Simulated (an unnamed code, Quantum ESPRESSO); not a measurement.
# Hf2CS2 MXene, 1 layer in a field-effect set-up, part 3 of 8

Wanted: induced charge and band edges of Hf2CS2 MXene, 1 layer beside a charged plate.

Quantum ESPRESSO 7.5; plane-wave DFT, PBE, GBRV ultrasoft pseudopotentials; geometry by the unnamed code with PAW datasets.

So far. Step 3 (Self-consistent run: neutral sheet, no gate): The run needed 26 iterations to bring the estimated error under 1e-07 Ry.

### Step 6. Band structure: neutral sheet, no gate

A bands run reads the converged density and follows the path given under K_POINTS.

Input file g0.bands.in:

```
&control
  prefix = 'g0.bands'
  outdir = './out'
  pseudo_dir = './pseudo'
  calculation = 'bands'
  tefield = .true.
  dipfield = .true.
/
&system
  ibrav = 0
  nat = 5
  ntyp = 3
  ecutwfc = 40
  ecutrho = 200
  occupations = 'smearing'
  smearing = 'fd'
  degauss = 0.004
  edir = 3
  emaxpos = 0.193526
  eopreg = 0.01
  eamp = 0.0
  nbnd = 26
/
&electrons
  conv_thr = 1e-07
  mixing_beta = 0.4
  electron_maxstep = 120
  mixing_mode = 'local-TF'
/
ATOMIC_SPECIES
  S   32.0600  s_pbe_v1.4.uspp.F.UPF
  Hf  178.4900  hf_pbe_v1.uspp.F.UPF
  C   12.0110  c_pbe_v1.2.uspp.F.UPF
CELL_PARAMETERS angstrom
  3.43759458610820 0.00000000000000 -0.00000000000000
  -1.71879729305410 2.97704423948155 -0.00000000000000
  -0.00000000000000 -0.00000000000000 28.22029853050000
ATOMIC_POSITIONS crystal
  S   0.333333333333 0.666666666667 0.398023980849
  Hf  0.666666666667 0.333333333333 0.453102098691
  C   -0.000000000000 -0.000000000000 0.499999999186
  Hf  0.333333333333 0.666666666667 0.546897901573
  S   0.666666666667 0.333333333333 0.601976019701
K_POINTS crystal_b
4
  0.0000000000 0.0000000000 0.0000000000 14
  0.5000000000 0.0000000000 0.0000000000 14
  0.3333333333 0.3333333333 0.0000000000 14
  0.0000000000 0.0000000000 0.0000000000 1
```

On the command line:

```sh
$ cp -r out/g0.save out/g0.bands.save
$ cp out/g0.xml out/g0.bands.xml
$ OMP_NUM_THREADS=1 mpirun -n 4 pw.x -nk 4 -in g0.bands.in > g0.bands.out
```

Log:

```text
[banner, memory and clock lines left out]
Program PWSCF v.7.5 starts

          URL

     Presently no symmetry can be used with electric field

     Atomic positions and unit cell read from directory:
     ./out/g0.bands.save/

     G-vector sticks info

     bravais-lattice index     =            0
     lattice parameter (alat)  =       6.4961  a.u.
     unit-cell volume          =    1948.9386 (a.u.)^3
     number of atoms/cell      =            5
     number of atomic types    =            3
     number of electrons       =        40.00
     number of Kohn-Sham states=           26
     kinetic-energy cutoff     =      40.0000  Ry
     charge density cutoff     =     200.0000  Ry
     Exchange-correlation= SLA  PW   PBE  PBE
                           (   1   4   3   4   0   0   0)

     celldm(1)=   6.496112  celldm(2)=   0.000000  celldm(3)=   0.000000
     celldm(4)=   0.000000  celldm(5)=   0.000000  celldm(6)=   0.000000

     crystal axes: (cart. coord. in units of alat)
               a(1) = (   1.000000   0.000000  -0.000000 )
               a(2) = (  -0.500000   0.866025  -0.000000 )
               a(3) = (  -0.000000  -0.000000   8.209316 )

     reciprocal axes: (cart. coord. in units 2 pi/alat)
               b(1) = (  1.000000  0.577350  0.000000 )
               b(2) = (  0.000000  1.154701  0.000000 )
               b(3) = (  0.000000  0.000000  0.121813 )

     PseudoPot. # 1 for S  read from file:
     ./pseudo/s_pbe_v1.4.uspp.F.UPF
     Pseudo is Ultrasoft + core correction, Zval =  6.0
     Generated by new atomic code, or converted to UPF format
     Using radial grid of  907 points,  6 beta functions with:
                l(1) =   0
                l(2) =   0
                l(3) =   1
                l(4) =   1
                l(5) =   2
                l(6) =   2
     Q(r) pseudized with  8 coefficients,  rinner =    1.300   1.300   1.300
                                                       1.300   1.300

     PseudoPot. # 2 for Hf read from file:
     ./pseudo/hf_pbe_v1.uspp.F.UPF
     Pseudo is Ultrasoft + core correction, Zval = 12.0
     Generated by new atomic code, or converted to UPF format
     Using radial grid of  921 points,  8 beta functions with:
                l(1) =   0
                l(2) =   0
                l(3) =   0
                l(4) =   1
                l(5) =   1
                l(6) =   2
                l(7) =   2
                l(8) =   3
     Q(r) pseudized with  6 coefficients,  rinner =    1.200   1.200   1.200
                                                       1.200   1.200   1.200
                                                       1.200

     PseudoPot. # 3 for C  read from file:
     ./pseudo/c_pbe_v1.2.uspp.F.UPF
     Pseudo is Ultrasoft + core correction, Zval =  4.0
     Generated by new atomic code, or converted to UPF format
     Using radial grid of  721 points,  4 beta functions with:
                l(1) =   0
                l(2) =   0
                l(3) =   1
                l(4) =   1
     Q(r) pseudized with  8 coefficients,  rinner =    1.100   1.100   1.100

     atomic species   valence    mass     pseudopotential
     S                 6.00    32.06000     S ( 1.00)
     Hf               12.00   178.49000     Hf( 1.00)
     C                 4.00    12.01100     C ( 1.00)

     No symmetry found

   Cartesian axes

     site n.     atom                  positions (alat units)
         1        S      tau(   1) = (  -0.0000000   0.5773503   3.2675044  )
         2        Hf     tau(   2) = (   0.5000000   0.2886751   3.7196581  )
         3        C      tau(   3) = (   0.0000000  -0.0000000   4.1046577  )
         4        Hf     tau(   4) = (  -0.0000000   0.5773503   4.4896574  )
         5        S      tau(   5) = (   0.5000000   0.2886751   4.9418111  )

     number of k points=    43  Fermi-Dirac smearing, width (Ry)=  0.0040
                       cart. coord. in units 2pi/alat
        k(    1) = (   0.0000000   0.0000000   0.0000000), wk =   0.0465116
        k(    2) = (   0.0357143   0.0206197   0.0000000), wk =   0.0465116
        k(    3) = (   0.0714286   0.0412393   0.0000000), wk =   0.0465116
        k(    4) = (   0.1071429   0.0618590   0.0000000), wk =   0.0465116
        k(    5) = (   0.1428571   0.0824786   0.0000000), wk =   0.0465116
        k(    6) = (   0.1785714   0.1030983   0.0000000), wk =   0.0465116
        k(    7) = (   0.2142857   0.1237179   0.0000000), wk =   0.0465116
        k(    8) = (   0.2500000   0.1443376   0.0000000), wk =   0.0465116
        k(    9) = (   0.2857143   0.1649572   0.0000000), wk =   0.0465116
        k(   10) = (   0.3214286   0.1855769   0.0000000), wk =   0.0465116
        k(   11) = (   0.3571429   0.2061965   0.0000000), wk =   0.0465116
        k(   12) = (   0.3928571   0.2268162   0.0000000), wk =   0.0465116
        k(   13) = (   0.4285714   0.2474358   0.0000000), wk =   0.0465116
        k(   14) = (   0.4642857   0.2680555   0.0000000), wk =   0.0465116
        k(   15) = (   0.5000000   0.2886751   0.0000000), wk =   0.0465116
        k(   16) = (   0.4880952   0.3092948   0.0000000), wk =   0.0465116
        k(   17) = (   0.4761905   0.3299144   0.0000000), wk =   0.0465116
        k(   18) = (   0.4642857   0.3505341   0.0000000), wk =   0.0465116
        k(   19) = (   0.4523810   0.3711537   0.0000000), wk =   0.0465116
        k(   20) = (   0.4404762   0.3917734   0.0000000), wk =   0.0465116
        k(   21) = (   0.4285714   0.4123930   0.0000000), wk =   0.0465116
        k(   22) = (   0.4166667   0.4330127   0.0000000), wk =   0.0465116
        k(   23) = (   0.4047619   0.4536324   0.0000000), wk =   0.0465116
        k(   24) = (   0.3928571   0.4742520   0.0000000), wk =   0.0465116
        k(   25) = (   0.3809524   0.4948717   0.0000000), wk =   0.0465116
        k(   26) = (   0.3690476   0.5154913   0.0000000), wk =   0.0465116
        k(   27) = (   0.3571429   0.5361110   0.0000000), wk =   0.0465116
        k(   28) = (   0.3452381   0.5567306   0.0000000), wk =   0.0465116
        k(   29) = (   0.3333333   0.5773503   0.0000000), wk =   0.0465116
        k(   30) = (   0.3095238   0.5361110   0.0000000), wk =   0.0465116
        k(   31) = (   0.2857143   0.4948717   0.0000000), wk =   0.0465116
        k(   32) = (   0.2619048   0.4536324   0.0000000), wk =   0.0465116
        k(   33) = (   0.2380952   0.4123930   0.0000000), wk =   0.0465116
        k(   34) = (   0.2142857   0.3711537   0.0000000), wk =   0.0465116
        k(   35) = (   0.1904762   0.3299144   0.0000000), wk =   0.0465116
        k(   36) = (   0.1666667   0.2886751   0.0000000), wk =   0.0465116
[...]
k = 0.4643 0.3505 0.0000 (  8268 PWs)   bands (ev):

   -62.6873 -62.6816 -31.6192 -31.5670 -31.3722 -31.3706 -31.2876 -31.2872
   -12.8154 -12.7478 -10.5380  -6.5366  -5.3019  -4.2462  -3.7789  -3.7573
    -3.7227  -2.9348  -2.3357  -2.3291  -0.8432   1.8274   3.2907   3.5808
     4.0653   4.3769

          k = 0.4524 0.3712 0.0000 (  8278 PWs)   bands (ev):

   -62.6870 -62.6816 -31.6149 -31.5636 -31.3801 -31.3712 -31.2942 -31.2865
   -12.7997 -12.7377 -10.5387  -6.4764  -5.2935  -4.2613  -3.7658  -3.7409
    -3.7211  -3.0289  -2.5717  -2.3583  -0.6359   1.9604   3.1713   3.4610
     4.0846   4.3207

          k = 0.4405 0.3918 0.0000 (  8282 PWs)   bands (ev):

   -62.6867 -62.6816 -31.6093 -31.5594 -31.3914 -31.3702 -31.3018 -31.2862
   -12.7807 -12.7254 -10.5392  -6.4000  -5.2819  -4.2854  -3.7480  -3.7282
    -3.7200  -3.1238  -2.8044  -2.4048  -0.4258   2.1148   3.0466   3.3199
     4.1154   4.2450

          k = 0.4286 0.4124 0.0000 (  8292 PWs)   bands (ev):

   -62.6864 -62.6816 -31.6027 -31.5544 -31.4042 -31.3699 -31.3099 -31.2864
   -12.7593 -12.7116 -10.5392  -6.3084  -5.2668  -4.3209  -3.7600  -3.7211
    -3.6958  -3.2100  -3.0189  -2.4680  -0.2126   2.2803   2.9198   3.1628
     4.1555   4.1575

          k = 0.4167 0.4330 0.0000 (  8298 PWs)   bands (ev):

   -62.6860 -62.6816 -31.5950 -31.5488 -31.4182 -31.3710 -31.3171 -31.2871
   -12.7365 -12.6967 -10.5385  -6.2025  -5.2479  -4.3693  -3.8292  -3.6919
    -3.6705  -3.2789  -3.1930  -2.5458   0.0049   2.4448   2.7915   2.9976
     4.0658   4.1772

          k = 0.4048 0.4536 0.0000 (  8318 PWs)   bands (ev):

   -62.6856 -62.6816 -31.5864 -31.5427 -31.4329 -31.3746 -31.3222 -31.2884
   -12.7133 -12.6816 -10.5368  -6.0838  -5.2252  -4.4303  -3.9565  -3.6579
    -3.6476  -3.3244  -3.3062  -2.6354   0.2284   2.5811   2.6604   2.8494
     3.9760   4.1448

          k = 0.3929 0.4743 0.0000 (  8314 PWs)   bands (ev):

   -62.6851 -62.6817 -31.5768 -31.5364 -31.4481 -31.3808 -31.3244 -31.2903
   -12.6910 -12.6669 -10.5340  -5.9536  -5.1992  -4.5013  -4.1324  -3.6304
    -3.6216  -3.3625  -3.3435  -2.7335   0.4594   2.5252   2.5563   2.8518
     3.8921   4.0805

          k = 0.3810 0.4949 0.0000 (  8302 PWs)   bands (ev):

   -62.6846 -62.6818 -31.5663 -31.5302 -31.4634 -31.3889 -31.3238 -31.2929
   -12.6705 -12.6533 -10.5302  -5.8141  -5.1716  -4.5779  -4.3296  -3.6191
    -3.5878  -3.3810  -3.3393  -2.8368   0.6996   2.3851   2.3974   2.9816
     3.8149   4.0073

          k = 0.3690 0.5155 0.0000 (  8300 PWs)   bands (ev):

   -62.6842 -62.6819 -31.5552 -31.5246 -31.4784 -31.3975 -31.3213 -31.2960
   -12.6531 -12.6418 -10.5256  -5.6678  -5.1462  -4.6545  -4.5246  -3.6103
    -3.5639  -3.3717  -3.3198  -2.9415   0.9499   2.2230   2.2405   3.1252
     3.7425   3.9332

          k = 0.3571 0.5361 0.0000 (  8298 PWs)   bands (ev):

   -62.6838 -62.6821 -31.5435 -31.5203 -31.4929 -31.4050 -31.3177 -31.2997
   -12.6395 -12.6330 -10.5210  -5.5186  -5.1341  -4.7249  -4.6952  -3.6004
    -3.5552  -3.3383  -3.2942  -3.0441   1.2111   2.0522   2.0932   3.2682
     3.6710   3.8624

          k = 0.3452 0.5567 0.0000 (  8296 PWs)   bands (ev):

   -62.6834 -62.6823 -31.5314 -31.5178 -31.5065 -31.4101 -31.3134 -31.3039
   -12.6305 -12.6277 -10.5172  -5.3737  -5.1617  -4.8083  -4.7800  -3.5875
    -3.5598  -3.2868  -3.2700  -3.1407   1.4825   1.8906   1.9462   3.4052
     3.5965   3.8010

          k = 0.3333 0.5774 0.0000 (  8298 PWs)   bands (ev):

   -62.6832 -62.6824 -31.5203 -31.5177 -31.5173 -31.4119 -31.3088 -31.3084
   -12.6269 -12.6262 -10.5157  -5.2484  -5.2482  -4.8408  -4.8042  -3.5726
    -3.5724  -3.2551  -3.2245  -3.2240   1.7412   1.7413   1.8239   3.5169
     3.5169   3.7693

          k = 0.3095 0.5361 0.0000 (  8300 PWs)   bands (ev):

   -62.6838 -62.6821 -31.5392 -31.5227 -31.4934 -31.4053 -31.3191 -31.2986
   -12.6390 -12.6357 -10.5252  -5.4655  -5.1458  -4.7864  -4.6708  -3.6055
    -3.5528  -3.3586  -3.2335  -3.0832   1.4833   1.5156   2.3579   3.3431
     3.5219   3.9369

          k = 0.2857 0.4949 0.0000 (  8304 PWs)   bands (ev):

   -62.6851 -62.6817 -31.5519 -31.5298 -31.4685 -31.3893 -31.3302 -31.2887
   -12.6735 -12.6687 -10.5614  -5.6036  -5.1599  -4.7054  -4.3874  -3.6241
    -3.5720  -3.4472  -3.1968  -2.9379   1.2698   1.2725   2.9356   3.1648
     3.4388   4.1843

          k = 0.2619 0.4536 0.0000 (  8317 PWs)   bands (ev):

   -62.6867 -62.6816 -31.5560 -31.5327 -31.4460 -31.3689 -31.3403 -31.2797
   -12.7313 -12.7266 -10.6298  -5.6213  -5.1626  -4.6461  -4.1058  -3.6168
    -3.5986  -3.5527  -3.0749  -2.8043   1.0650   1.0873   2.9978   3.3771
     3.4258   4.3197

          k = 0.2381 0.4124 0.0000 (  8307 PWs)   bands (ev):

   -62.6886 -62.6817 -31.5517 -31.5282 -31.4288 -31.3470 -31.3459 -31.2719
   -12.8116 -12.8105 -10.7252  -5.5196  -5.1290  -4.6183  -3.9200  -3.7933
    -3.5102  -3.4789  -2.8866  -2.6974   0.9053   0.9102   2.8608   3.3202
     3.6915   4.3132

          k = 0.2143 0.3712 0.0000 (  8313 PWs)   bands (ev):

   -62.6909 -62.6822 -31.5411 -31.5155 -31.4195 -31.3429 -31.3251 -31.2656
   -12.9223 -12.9108 -10.8329  -5.3280  -5.0600  -4.5925  -4.1317  -3.6806
    -3.3637  -3.3220  -2.6536  -2.6294   0.7444   0.7869   2.7565   3.2302
     3.6559   4.2548

          k = 0.1905 0.3299 0.0000 (  8335 PWs)   bands (ev):

   -62.6933 -62.6830 -31.5285 -31.4946 -31.4141 -31.3316 -31.3045 -31.2608
   -13.0610 -13.0246 -10.9361  -5.1224  -4.9824  -4.4863  -4.3880  -3.5525
    -3.1812  -3.1211  -2.6061  -2.3935   0.6091   0.6984   2.6800   3.1086
     3.4078   3.9250

          k = 0.1667 0.2887 0.0000 (  8363 PWs)   bands (ev):

   -62.6959 -62.6840 -31.5212 -31.4669 -31.4023 -31.3167 -31.2857 -31.2575
   -13.2223 -13.1469 -11.0227  -5.0235  -4.9982  -4.4850  -4.2016  -3.4733
    -2.9945  -2.8777  -2.6187  -2.1242   0.5233   0.6250   2.6054   2.9839
     3.0709   3.6354

          k = 0.1429 0.2474 0.0000 (  8357 PWs)   bands (ev):

   -62.6985 -62.6851 -31.5230 -31.4342 -31.3785 -31.3014 -31.2696 -31.2549
   -13.3969 -13.2713 -11.0881  -5.2513  -4.9305  -4.3374  -3.7675  -3.4565
    -2.8771  -2.6096  -2.5821  -1.8668   0.4943   0.5593   2.4745   2.7229
     2.8716   3.4760

          k = 0.1190 0.2062 0.0000 (  8369 PWs)   bands (ev):

   -62.7010 -62.6863 -31.5314 -31.3992 -31.3467 -31.2873 -31.2595 -31.2502
   -13.5727 -13.3911 -11.1337  -5.5203  -4.8566  -4.0861  -3.4821  -3.2642
    -2.9236  -2.4903  -2.2414  -1.6483   0.5098   0.5165   2.2018   2.4745
     2.7655   3.4181

          k = 0.0952 0.1650 0.0000 (  8383 PWs)   bands (ev):

   -62.7032 -62.6875 -31.5420 -31.3645 -31.3133 -31.2742 -31.2576 -31.2410
   -13.7366 -13.4997 -11.1637  -5.7698  -4.7495  -3.8344  -3.4774  -3.0627
    -2.7798  -2.2977  -1.8758  -1.4953   0.4941   0.5690   1.8376   2.3371
     2.6459   3.1914

          k = 0.0714 0.1237 0.0000 (  8371 PWs)   bands (ev):

   -62.7051 -62.6885 -31.5522 -31.3330 -31.2857 -31.2604 -31.2579 -31.2330
   -13.8770 -13.5912 -11.1827  -5.9784  -4.6017  -3.7622  -3.2620  -3.2425
    -2.5169  -1.9134  -1.5538  -1.3845   0.5184   0.6098   1.4680   2.2677
     2.5090   2.9082

          k = 0.0476 0.0825 0.0000 (  8409 PWs)   bands (ev):

   -62.7066 -62.6892 -31.5603 -31.3073 -31.2705 -31.2592 -31.2435 -31.2277
   -13.9842 -13.6606 -11.1943  -6.1347  -4.4159  -3.7980  -3.4533  -2.9165
    -2.4441  -1.5286  -1.3990  -1.1022   0.5588   0.5919   1.1182   2.2599
     2.3902   2.5913

          k = 0.0238 0.0412 0.0000 (  8433 PWs)   bands (ev):

   -62.7075 -62.6897 -31.5656 -31.2895 -31.2640 -31.2610 -31.2295 -31.2250
   -14.0514 -13.7038 -11.2005  -6.2312  -4.2041  -3.8338  -3.6803  -2.5875
    -2.4274  -1.6455  -0.9387  -0.8351   0.5212   0.5479   0.8519   2.2907
     2.3181   2.3650

          k = 0.0000 0.0000 0.0000 (  8447 PWs)   bands (ev):

   -62.7078 -62.6899 -31.5674 -31.2827 -31.2622 -31.2622 -31.2243 -31.2243
   -14.0743 -13.7185 -11.2025  -6.2639  -4.0424  -3.8472  -3.8472  -2.4252
    -2.4252  -1.7346  -0.7264  -0.7264   0.4780   0.4780   0.7806   2.2680
     2.3113   2.3113

     XML data file, pseudopotentials, collected wavefunctions

[key lines of the parts left out:]
Dipole field          0.0000 Ry au,
```

Numbers from this step:

```
valence top, on the run's zero       : -0.7264 eV
conduction bottom, on the run's zero : -1.314 eV
```

Band numbers count within the set of bands kept for display. The electronic bands at the labelled points (eV, zero at the Fermi level; # counts the bands kept):

```csv
point,#6,#7,#8,#9,#10,#11,#12,#13
Γ,-1.23,-0.54,0.47,0.47,1.67,1.67,1.98,3.46
halfway,-1.75,-1.42,-0.71,-0.63,0.57,3.06,3.21,3.25
M,-2.54,-1.58,-1.12,-0.62,-0.12,2.83,4.70,4.95
halfway,-2.48,-2.08,-2.00,-1.35,1.20,3.64,3.99,4.19
K,-2.38,-2.06,-2.03,-2.03,2.94,2.94,3.02,4.71
halfway,-1.80,-1.68,-1.42,-0.93,1.72,1.82,3.80,4.18
Γ,-1.23,-0.54,0.47,0.47,1.67,1.67,1.98,3.46
```

By band count these two levels touch or overlap: there is no gap, and they are no band edges.

(Continued in part 4 of 8.)

[Logs are printed without paths, hosts, clocks, repeated set-up lines and the standing remarks that a program may print on its own settings, such as how far it seeks lower states.]

[Hosts, paths, dates, database ids (printed as entryN), source tags and the programs' standing remarks are cut or masked in the printed files.]

[Maps of the electrostatic potential energy from the unnamed code leave out the sawtooth potential of an applied field or a dipole correction, so their vacuum need not be flat; planar profiles and work functions include it.]
